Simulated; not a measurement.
**Band gap of GaN (honeycomb multilayer) from density functionals to GW**

Wanted: a ladder of band gaps for GaN (honeycomb multilayer), from density functionals to G0W0.

Main program and level: unnamed code; density functionals, hybrids and G0W0, plane waves, PAW.

### 1. The structure

The cell holds 6 atoms: 3 Ga and 3 N. Its edges and angles: a = 3.278 Å, b = 3.278 Å, c = 32.900 Å, α = 90.0°, β = 90.0°, γ = 120.0°. Regions: layer 1 (GaN-hc), 2 atoms (1 Ga and 1 N); layer 2 (GaN-hc), 2 atoms (1 Ga and 1 N); layer 3 (GaN-hc), 2 atoms (1 Ga and 1 N). Vacuum lies along c.

The structure was relaxed with PBE-D3(BJ). The runs that relaxed it are not among those shown. The Coulomb interaction is cut off across the vacuum.

The logs state that the PAW files were generated under PBE.

### 2. PBE on the 6×6×1 mesh

Levels along a band path and on the mesh show where this functional puts the band edges.

This step: DFT, PBE, plane waves, PAW; PAW set soft_1.

input.yaml

```yaml
crystal:
  lattice:
    - [3.2778388003, 0.0, 0.0]
    - [-1.6389194002, 2.8386916706, 0.0]
    - [0.0, 0.0, 32.9]
  atoms:
    - { symbol: Ga, position: [0.3333333333, 0.6666666667, 0.4276358944] }
    - { symbol: "N", position: [0.6666666667, 0.3333333333, 0.4261069584] }
    - { symbol: Ga, position: [0.6666666667, 0.3333333333, 0.5] }
    - { symbol: "N", position: [0.3333333333, 0.6666666667, 0.5] }
    - { symbol: Ga, position: [0.3333333333, 0.6666666667, 0.5723641056] }
    - { symbol: "N", position: [0.6666666667, 0.3333333333, 0.5738930416] }
  periodic: [true, true, false]
kpoints:
  mp_grid: { grid: [6, 6, 1] }
  band_path:
    path:
      - [0, 0, 0]
      - [0.5, 0, 0]
      - [0.3333333333333, 0.3333333333333, 0]
      - [0, 0, 0]
    npoints: 10
hamiltonian:
  xc: pbe
  pseudopotentials: { kind: paw, paw: { folder: soft_1 } }
scf:
  occupations: { method: fermi_dirac, width: 0.02 }
  n_extra_bands: 6
output:
  eigenvalues: true
  write_density: true
  write_potential: true
  elf: true
  volumetric_format: npy
```

Command:

```
dft run input.yaml --threads 4 --pin off --max-ram 17510MiB --backend cpu --events-out ev --progress --plain --runs-dir out
```

Numbers of over 12 decimals in the logs are rounded to 6 here.

The program printed:

```text
scf.n_extra_bands = 6 over 27 filled bands (N_el = 54.0): the run solves 33 bands
Engine: dft, aarch64-unknown-linux-gnu
Pseudopotentials: kind: paw
Pseudopotential: Ga, paw, valence charge 13, recommended cutoff 420 eV (normal), soft_1/Ga.paw
Pseudopotential: N, paw, valence charge 5, recommended cutoff 420 eV (normal), soft_1/N.paw
Functional definition: PBE
  parameter kappa = 0.804
  parameter beta = 0.066725
  exchange = pbe_x(kappa = kappa, mu = beta*pi^2/3)
  correlation = pbe_c(beta = beta)
Crystal: 6 atoms, lattice volume = 306.127 Å³
Basis set: ecut = 420 eV, 6085 PW (Γ)
Bands: 33, of which v1, the nominal top of the filled ones, is band 27 counted from 1 (26 counted from 0)
Symmetry: 12 space group operations
Space group: P-6m2 (ITA 187), of the structure as read, at distance tolerance 6.7e-5 Å
k-points: 7 of 36 (time reversal used)
Non-local potential: Ga, projectors of the file, l = 0: 2, l = 1: 2, l = 2: 3, l = 3: 1
Non-local potential: N, projectors of the file, l = 0: 2, l = 1: 2, l = 2: 1
PAW form: soft (Blöchl's): semilocal exchange-correlation on the pseudo side does not see the compensation charge
PAW one-centre angular grid: Ga, 590 points (default); XC on 64 Gauss nodes
PAW one-centre angular grid: N, 110 points (default); XC on 64 Gauss nodes
Initial density: superposition of atomic densities (neutral atoms: chi_scale 0, normalization atom)
Initial wavefunctions: pseudopotential atomic-orbital guess
Functional: x = pbe(κ = 0.804, μ = 0.219515), c = pbe(β = 0.066725)
SCF iter   1: F=—  HF=-12508.826839 eV  |F-HF|=—  |Δ(HF+E_count)|=         —  Δρ=8.07e-2  dr2=2.39e1  ethr=3.10e-3  ⟨swp⟩=11.9  Hψ=1488  notcnv=0
preconditioner: auto → Resta (q_TF=auto, 2.043 Å⁻¹)  ε∞=2.0  [insulator: Δε(μ)=3.663 eV  Ē_g=15.588 eV  σ=0.020 eV  W_gap=1.00  n_scr=20 (ndim 8)  ℏωp=15.6 eV  f_vac=0.725  D(μ)=0.00/eV (n_scr^D=0)  ε∞_Penn≈2.0  vacuum switching on, ρ_ref=1.8e-2 e/Å³]
SCF iter   2: F=—  HF=-12502.537295 eV  |F-HF|=—  |Δ(HF+E_count)|=    6.29e0  Δρ=3.53e-2  dr2=1.96e0  ethr=3.10e-3  ⟨swp⟩=4.4  Hψ=646  notcnv=0  defer=9
SCF iter   3: F=—  HF=-12502.097224 eV  |F-HF|=—  |Δ(HF+E_count)|=   4.40e-1  Δρ=1.30e-2  dr2=2.77e-1  ethr=3.10e-3  ⟨swp⟩=4.0  Hψ=593  notcnv=0  defer=9
SCF iter   4: F=—  HF=-12502.121436 eV  |F-HF|=—  |Δ(HF+E_count)|=   2.42e-2  Δρ=5.79e-3  dr2=7.19e-2  ethr=5.13e-4  ⟨swp⟩=4.1  Hψ=597  notcnv=0  defer=9
SCF iter   5: F=—  HF=-12502.087056 eV  |F-HF|=—  |Δ(HF+E_count)|=   3.44e-2  Δρ=1.01e-3  dr2=3.81e-3  ethr=1.33e-4  ⟨swp⟩=3.1  Hψ=526  notcnv=0  defer=9
SCF iter   6: F=—  HF=-12502.086238 eV  |F-HF|=—  |Δ(HF+E_count)|=   8.18e-4  Δρ=5.11e-4  dr2=5.92e-4  ethr=7.06e-6  ⟨swp⟩=3.0  Hψ=570  notcnv=0  defer=9
SCF iter   7: F=—  HF=-12502.086421 eV  |F-HF|=—  |Δ(HF+E_count)|=   1.83e-4  Δρ=1.31e-4  dr2=1.10e-4  ethr=1.10e-6  ⟨swp⟩=2.9  Hψ=458  notcnv=0  defer=9
SCF iter   8: F=—  HF=-12502.086446 eV  |F-HF|=—  |Δ(HF+E_count)|=   2.55e-5  Δρ=8.03e-5  dr2=1.97e-5  ethr=2.04e-7  ⟨swp⟩=3.3  Hψ=511  notcnv=0  defer=9
SCF iter   9: F=—  HF=-12502.086378 eV  |F-HF|=—  |Δ(HF+E_count)|=   6.82e-5  Δρ=2.37e-5  dr2=1.99e-6  ethr=3.65e-8  ⟨swp⟩=3.1  Hψ=496  notcnv=0  defer=9
SCF iter  10: F=—  HF=-12502.086378 eV  |F-HF|=—  |Δ(HF+E_count)|=   4.04e-7  Δρ=8.65e-6  dr2=2.01e-7  ethr=3.69e-9  ⟨swp⟩=2.7  Hψ=478  notcnv=0  defer=9
SCF iter  11: F=-12502.086378 eV  HF=-12502.086378 eV  |F-HF|=4.75e-9  |Δ(HF+E_count)|=   1.56e-7  Δρ=1.96e-6  dr2=1.11e-8  ethr=1.85e-10  ⟨swp⟩=17.3  Hψ=1366  notcnv=0
SCF 1 converged in 11 iterations: F = -12502.086378 eV  dr2 = 1.11e-8
[...]
NSCF: frozen V_eff on 31 k-points
WARN: The output density's exchange-correlation potential varies sharply where the density is thin. Do not read a vacuum level from v_tot or v_xc, or from such a field of the output density. On a cell that repeats whose density bears no net charge and no dipole along the vacuum's axis use v_es (v_loc + v_h of the components); under efield.dipole_correction with no amplitude use v_es + v_field, which holds any externa [...]
SCF converged after 11 iterations
Free energy (F): -12502.086378 eV
Harris-Foulkes:  -12502.086378 eV  (|F-HF|=4.75e-9)
Internal energy: -12502.086378 eV  (E = F + TS)
E sigma→0 (E₀):  -12502.086378 eV
Fermi energy:    -4.288025 eV
--- Per-component energies (eV) ---
  E_band       = -823.812777
  E_kinetic    = 719.214682
  E_local      = -172409.580701  (includes V_loc(G=0)·N_el)
  E_nonlocal   = -164.985674
  E_hartree    = 86363.587921
  E_xc         = -365.353916
  E_vxc        = -390.501017  (∫ρ·V_xc dr)
  E_paw        = -6372.046652  (= ΣΔE_a)
  E_vpaw       = -1305.142209  (= ΣTr[D̂ρ^β])
  E_aug_tail   = 0.002067  (compensation charges beyond the density's cutoff)
  E_ewald      = 79727.075894
  E_smearing   = -0.000000  (= −TS)
  E_closure    = -0.000000  (closes the sum)
  Σ components = -12502.086378   (vs F -12502.086378, Δ=0.00e0)
--- Band table (eV; the first three rows and the last of 7) ---
  k-point 0: bands = [... 23 lower, -5.9258, -5.9258, -5.6830, -5.6830, -3.3497, -2.0817, -1.8739 (-1.8739°), -0.3785 (-0.3866°), ... 2 higher]
  k-point 1: bands = [... 23 lower, -6.8019, -6.4008, -6.0645, -5.3360, -1.9416, -1.4191 (-1.4191°), -0.6801 (-0.6801°), 0.0790 (0.0742°), ... 2 higher]
  k-point 2: bands = [... 23 lower, -7.2204, -6.7776, -6.2454, -5.4157, -0.9350, -0.7084, -0.4763, 0.7150 (0.7150°), ... 2 higher]
  k-point 6: bands = [... 23 lower, -8.8638, -6.6031, -6.4638, -5.3248, 0.1149, 0.8729, 1.9863, 2.0098, ... 2 higher]
  ° read free of the cell's end (the report's vacuum.weakly_bound_levels)
```

The job ended after 5.2 s (4 threads of Arm Neoverse V2, shared host; peak memory 0.61 GiB).

Numbers from this step:

- filled bands: 27
- gap: 1.898 eV
- valence top at: k = (0.133, 0.133, 0.000)
- conduction bottom at: Γ
- least direct gap: 2.333 eV
- cell height: 32.9 Å
- thickness between outer atoms: 4.862 Å
- ionisation potential (top face): 5.248 eV
- electron affinity (top face): 3.350 eV

Over mesh and path the gap is 1.898 eV, from k = (0.133, 0.133, 0.000) to k = Γ. The least direct gap found is 2.333 eV, at k = Γ. On the 6×6×1 mesh alone the same run gives 1.913 eV, so that mesh misses an edge of PBE: 1.913 − 1.898 = +0.015 eV. The program's warnings for this run: xc potential rough in thin density.

### 3. PBE+SOC on the 6×6×1 mesh

This run has two-component orbitals with spin-orbit coupling.

This step: DFT, PBE with spin-orbit coupling, plane waves, PAW; PAW set soft_1.

input.yaml, the sections that differ from step 2:

```yaml
kpoints:
  mp_grid: { grid: [6, 6, 1] }
  band_path:
    path:
      - [0.0, 0.0, 0.0]
      - [0.5, 0.0, 0.0]
      - [0.3333333333, 0.3333333333, 0.0]
      - [0.1333333333, 0.1333333333, 0.0]
    npoints: 1
hamiltonian:
  xc: pbe
  pseudopotentials: { kind: paw_fr, paw: { folder: soft_1 } }
scf:
  occupations: { method: fixed }
  n_extra_bands: 12
magnetization:
  noncollinear: true
  spin_orbit: true
# crystal, output: as in step 2
```

The program printed:

```text
[...]
non-collinear run that drives no moment, with spin-orbit: no starting moment large enough to seed its density (crystal.atoms[].spin), no starting occupations that ask for one, no magnetisation constraint and no magnetic field, so the semilocal B_xc is pinned to zero
Crystal: 6 atoms, lattice volume = 306.127 Å³
Basis set: ecut = 420 eV, 6085 PW (Γ)
Bands: 66, of which v1, the nominal top of the filled ones, is band 54 counted from 1 (53 counted from 0)
Symmetry: 12 space group operations + 12 with time reversal
[...]
k-points: 7 of 36 (time reversal used)
Projection manifold: j_resolved (fully-relativistic pseudo-atomic orbitals)
[...]
site 2: m = (+0.0000, +0.0000, +0.0000) μB, |m| = 0.0000 μB  (R = 0.78 Å)
  site 3: m = (+0.0000, +0.0000, +0.0000) μB, |m| = 0.0000 μB  (R = 0.78 Å)
  site 4: m = (+0.0000, +0.0000, +0.0000) μB, |m| = 0.0000 μB  (R = 0.78 Å)
  site 5: m = (+0.0000, +0.0000, +0.0000) μB, |m| = 0.0000 μB  (R = 0.78 Å)
Free energy (F): -12502.326870 eV
[...]
Internal energy: -12502.326870 eV  (E = F + TS)
E sigma→0 (E₀):  -12502.326870 eV
Fermi energy:    -5.262272 eV
[...]
--- Band table (eV; the first three rows and the last of 7) ---
  k-point 0: bands = [... 50 lower, -5.6869, -5.6869, -5.6801, -5.6801, -3.3497, -3.3497, -2.0818, -2.0818, ... 8 higher]
  k-point 1: bands = [... 50 lower, -6.0651, -6.0651, -5.3363, -5.3363, -1.9419, -1.9419, -1.4194 (-1.4194°), -1.4194 (-1.4194°), ... 8 higher]
  k-point 2: bands = [... 50 lower, -6.2456, -6.2456, -5.4159, -5.4159, -0.9365, -0.9365, -0.7085, -0.7085, ... 8 higher]
  k-point 6: bands = [... 50 lower, -6.4676, -6.4605, -5.3279, -5.3220, 0.1117, 0.1134, 0.8694, 0.8739, ... 8 higher]
  ° read free of the cell's end (the report's vacuum.weakly_bound_levels)
[key lines of the parts left out:]
SCF converged after 11 iterations
Magnetization: |M| = 0.0000 μB,  M = (+0.0000, +0.0000, +0.0000) μB
```

It took 25 s on 4 threads; peak memory 1.8 GiB; 88 s of CPU time.

Numbers from this step:

```yaml
gap: 1.897 eV
valence_top_at: k = (0.133, 0.133, 0.000)
conduction_bottom_at: Γ
least_direct_gap: 2.330 eV
cell_height: 32.9 Å
thickness_between_outer_atoms: 4.862 Å
ionisation_potential_top_face: 5.246 eV
electron_affinity_top_face: 3.350 eV
```

Over mesh and listed points the gap is 1.897 eV, from k = (0.133, 0.133, 0.000) to k = Γ. The least direct gap found is 2.330 eV, at k = Γ. On the 6×6×1 mesh alone the same run gives 1.913 eV, so that mesh misses an edge of PBE+SOC: 1.913 − 1.897 = +0.016 eV. PBE+SOC against PBE: 1.897 − 1.898 = −0.001 eV, with the same mesh, set of files (read in its fully relativistic form for the spin-orbit run) and cutoff, and both edges at the same k points. The spin-orbit run sees mesh and listed points alone, so its gap is an upper bound: the coupling can move an edge off these points, the more so as this crystal has no centre of inversion, and the change over the zone, its sign included where it is small, is not known. The program's warnings for this run: xc potential rough in thin density.

### 4. HSE06 on the 6×6×1 mesh

HSE06 mixes in a quarter of exact exchange at short range.

This step: DFT, HSE06, plane waves, PAW; PAW set soft_1.

input.yaml, as its differences from that of step 3:

```diff
@@ -23,15 +23,8 @@
 hamiltonian:
-  xc: pbe
-  pseudopotentials: { kind: paw_fr, paw: { folder: soft_1 } }
+  xc: hse06
+  pseudopotentials: { kind: paw, paw: { folder: soft_1 } }
 scf:
   occupations: { method: fixed }
-  n_extra_bands: 12
-magnetization:
-  noncollinear: true
-  spin_orbit: true
+  n_extra_bands: 6
 output:
   eigenvalues: true
-  write_density: true
-  write_potential: true
-  elf: true
-  volumetric_format: npy
```

The program printed:

```text
[...]
davidson cushion auto → on  (no smearing: the cushion is to keep the highest requested band from converging to the state above it; pin scf.eigensolver.cushion to override)
Crystal: 6 atoms, lattice volume = 306.127 Å³
Basis set: ecut = 420 eV, 6085 PW (Γ)
Bands: 33, of which v1, the nominal top of the filled ones, is band 27 counted from 1 (26 counted from 0)
Symmetry: 12 space group operations
[...]
k-points: 7 of 36 (time reversal used)
[...]
k-point 0: bands = [... 23 lower, -6.6109, -6.6101, -6.3417, -6.3417, -2.7757, -1.5347, -1.0576, -0.1961, ... 2 higher]
  k-point 1: bands = [... 23 lower, -7.5521, -7.1137, -6.7438, -5.9823, -1.3837, -0.9000, 0.1442, 0.3839, ... 2 higher]
  k-point 2: bands = [... 23 lower, -7.9844, -7.4995, -6.9876, -6.1059, -0.3453, -0.0381, 0.1612, 1.4284, ... 2 higher]
  k-point 6: bands = [... 23 lower, -9.7423, -7.3564, -7.2555, -6.0242, 0.7772, 1.6106, 2.7599, 2.8164, ... 2 higher]
  the weakly bound empty levels are not read free of the cell's end (exact_exchange)
[key lines of the parts left out:]
Free energy (F): -12503.411808 eV
Fermi energy:    -5.933997 eV
```

Run time: 63 s. Hardware: 4 threads; peak memory 3.9 GiB.

Numbers from this step:

```
gap                             : 3.129 eV
valence top at                  : k = (0.133, 0.133, 0.000)
conduction bottom at            : Γ
least direct gap                : 3.566 eV
ionisation potential (top face) : 5.905 eV
electron affinity (top face)    : 2.776 eV
exact-exchange fraction         : 0.25
```

Over mesh and listed points the gap is 3.129 eV, from k = (0.133, 0.133, 0.000) to k = Γ. The least direct gap found is 3.566 eV, at k = Γ. On the 6×6×1 mesh alone the same run gives 3.158 eV, so that mesh misses an edge of HSE06: 3.158 − 3.129 = +0.029 eV. HSE06 against PBE: 3.129 − 1.898 = +1.231 eV, with the same mesh, files and cutoff, and both edges at the same k points.

### 5. G0W0@PBE, 6×6×1 mesh, 364 empty bands, screening to 65 eV, PAW set soft_1 files

G0W0 replaces the xc potential by a self-energy built once from the orbitals of the start. Levels are corrected in the window of bands that the input names, at points of the mesh.

This step: G0W0 on PBE, plane waves, PAW; PAW set soft_1.

input.yaml, as its differences from that of step 4:

```diff
@@ -15,11 +15,4 @@
   mp_grid: { grid: [6, 6, 1] }
-  band_path:
-    path:
-      - [0.0, 0.0, 0.0]
-      - [0.5, 0.0, 0.0]
-      - [0.3333333333, 0.3333333333, 0.0]
-      - [0.1333333333, 0.1333333333, 0.0]
-    npoints: 1
 hamiltonian:
-  xc: hse06
+  xc: pbe
   pseudopotentials: { kind: paw, paw: { folder: soft_1 } }
@@ -27,4 +20,8 @@
   occupations: { method: fixed }
-  n_extra_bands: 6
-output:
-  eigenvalues: true
+  convergence: { dr2_threshold: 1.0e-10 }
+gw:
+  n_empty_bands: 364
+  ecut_chi: 65.0
+  qp_bands: [v2, c2]
+  qp_kpoints: band_edges
+  screening: { model: contour_deformation }
```

The program printed:

```text
[...]
Crystal: 6 atoms, lattice volume = 306.127 Å³
Basis set: ecut = 420 eV, 6085 PW (Γ)
Bands: 33, of which v1, the nominal top of the filled ones, is band 27 counted from 1 (26 counted from 0)
Symmetry: 12 space group operations
[...]
k-points: 7 of 36 (time reversal used)
[...]
1    29     -1.4191    -8.7027    -2.9870   -12.6765  0.7978    -0.4075    -0.4322  root
[...]
6    26     -6.4637   -20.8003     3.5022   -16.5971  0.7363    -7.1800    -7.1648  root
     6    27     -5.3247   -21.8515     3.2943   -18.0299  0.7487    -5.8579    -5.8520  root
     6    28      0.1149    -6.4006    -3.8576   -11.0637  0.7956     0.9361     0.9203  root
     6    29      0.8730    -7.5584    -3.9542   -12.5251  0.7687     1.9158     1.8855  root
[key lines of the parts left out:]
SCF converged after 14 iterations
Free energy (F): -12502.086378 eV
Fermi energy:    -5.262918 eV
```

The job ended after 2.4 min (4 threads; peak memory 3.4 GiB; 9 min of CPU time).

This step gave:

```
bands summed                                    : 391
plane waves in the screening matrix             : 367
G0W0 gap over the corrected points              : 3.265 eV
k of the valence top                            : 0.1667, 0.1667, 0
k of the conduction bottom                      : 0, 0, 0
starting gap on the mesh                        : 1.913 eV
Z at the valence top                            : 0.7520
Z at the conduction bottom                      : 0.8030
least direct G0W0 gap over the corrected points : 3.781 eV
```

Over all 7 irreducible mesh points the G0W0 gap is 3.265 eV, from k = (0.167, 0.167, 0.000) to k = Γ. The PBE gap of this run on the mesh is 1.913 eV. The two states that bound the G0W0 gap lie that far apart at the start, so the correction of the gap is 3.265 − 1.913 = +1.352 eV.

### 6. Gap and time by level

Each gap is the least one over the points named; times are wall times on shared hosts, not benchmarks. A G0W0 time includes the run's own self-consistent start. Runs with listed points see these and the mesh alone, so an edge that moves elsewhere is missed. Rows marked * are further runs, not shown as steps, whose inputs differ from the G0W0 step on the same start in the columns given; solver thresholds can differ too.

| level | mesh | files, cutoff | bands summed, screening | points | gap (eV) | valence top | conduction bottom | least direct gap (eV) | time |
| --- | --- | --- | --- | --- | --- | --- | --- | --- | --- |
| PBE | 6×6×1 | soft_1 PAW, 420 eV | - | mesh and path | 1.898 | (0.133, 0.133, 0.000) | Γ | 2.333 | 5.2 s |
| PBE+SOC | 6×6×1 | soft_1 PAW, 420 eV | - | mesh and listed points | 1.897 | (0.133, 0.133, 0.000) | Γ | 2.330 | 25 s |
| HSE06 | 6×6×1 | soft_1 PAW, 420 eV | - | mesh and listed points | 3.129 | (0.133, 0.133, 0.000) | Γ | 3.566 | 63 s |
| G0W0@PBE* | 6×6×1 | soft_1 PAW, 420 eV | 177, 36 eV | all 7 irreducible mesh points | 3.139 | (0.167, 0.167, 0.000) | Γ | 3.664 | 33 s |
| G0W0@PBE | 6×6×1 | soft_1 PAW, 420 eV | 391, 65 eV | all 7 irreducible mesh points | 3.265 | (0.167, 0.167, 0.000) | Γ | 3.781 | 2.4 min |

### 7. What came out

* PBE, over mesh and path: 1.898 eV
* PBE+SOC, over mesh and listed points: 1.897 eV
* HSE06, over mesh and listed points: 3.129 eV
* G0W0@PBE (391 bands, 6×6×1), over all 7 irreducible mesh points: 3.265 eV
* known limits: finite bands, screening cutoff and k mesh; no spin-orbit coupling in G0W0; d shells not analysed; screening cutoff under 40 eV in some runs

In words: The rows run from 1.897 eV (PBE+SOC) to 3.265 eV (G0W0@PBE (391 bands, 6×6×1)). They differ in bands and screening cutoff of G0W0 and the points over which the gap was sought as well as in level, so only pairs that share these are like for like. PBE+SOC against PBE: 1.897 − 1.898 = −0.001 eV, with the same mesh, set of files (read in its fully relativistic form for the spin-orbit run) and cutoff, and both edges at the same k points. The spin-orbit run sees mesh and listed points alone, so its gap is an upper bound: the coupling can move an edge off these points, the more so as this crystal has no centre of inversion, and the change over the zone, its sign included where it is small, is not known. HSE06 against PBE: 3.129 − 1.898 = +1.231 eV, with the same mesh, files and cutoff, and both edges at the same k points. G0W0@PBE (391 bands, 6×6×1) moves the gap of its own start on the mesh by 3.265 − 1.913 = +1.352 eV, between the same two levels. Over mesh and path, PBE puts the valence top at k = (0.133, 0.133, 0.000), where no G0W0 correction was computed. The G0W0 gap over the whole zone is therefore not known from this run; at its settings it can only be equal to or under the 3.265 eV found, and no correction is carried over from another point. For the start itself the gap is 1.898 eV over mesh and path and 1.913 eV on the mesh of the G0W0 run. What spin-orbit coupling does to the G0W0 levels was not computed, so no sum with the G0W0 gap is formed. For G0W0@PBE: from 177 bands and 36 eV to 391 bands and 65 eV the gap moves by 3.265 − 3.139 = +0.126 eV; bands and screening cutoff rise together, so their parts are not told apart. Two runs can't test a law of convergence, so the limit is not known. The G0W0 runs are scalar-relativistic. One-shot GW is known to converge slowly in bands for compounds with shallow d shells. The cell holds Ga; the filling of the d shell and its place against the gap were not analysed here. No pair of G0W0 runs that differ in the mesh alone is shown (6×6×1 is a supercell whose nearest images lie 20 Å apart), so the error from the mesh is not known here. G0W0 is shown with one set of atomic data (soft_1 PAW), so the error from the files is not known here. A screening cutoff under 40 eV is crude: G0W0@PBE with 177 bands at 36 eV.

[Paths, hosts, dates, memory and timing lines, banners, echoed tables and standing remarks are left out of the program output.]

[Logs are printed without paths, hosts, clocks, repeated set-up lines and the standing remarks that a program may print on its own settings, such as how far it seeks lower states.]

[Runs of the session that timed out or met a known fault of the program may be left out.]

[Cells called generated may have been cut or substituted from an entry of the Crystallography Open Database or the Materials Project.]

[Hosts, paths, dates, database ids (printed as entryN), source tags and the programs' standing remarks are cut or masked in the printed files.]
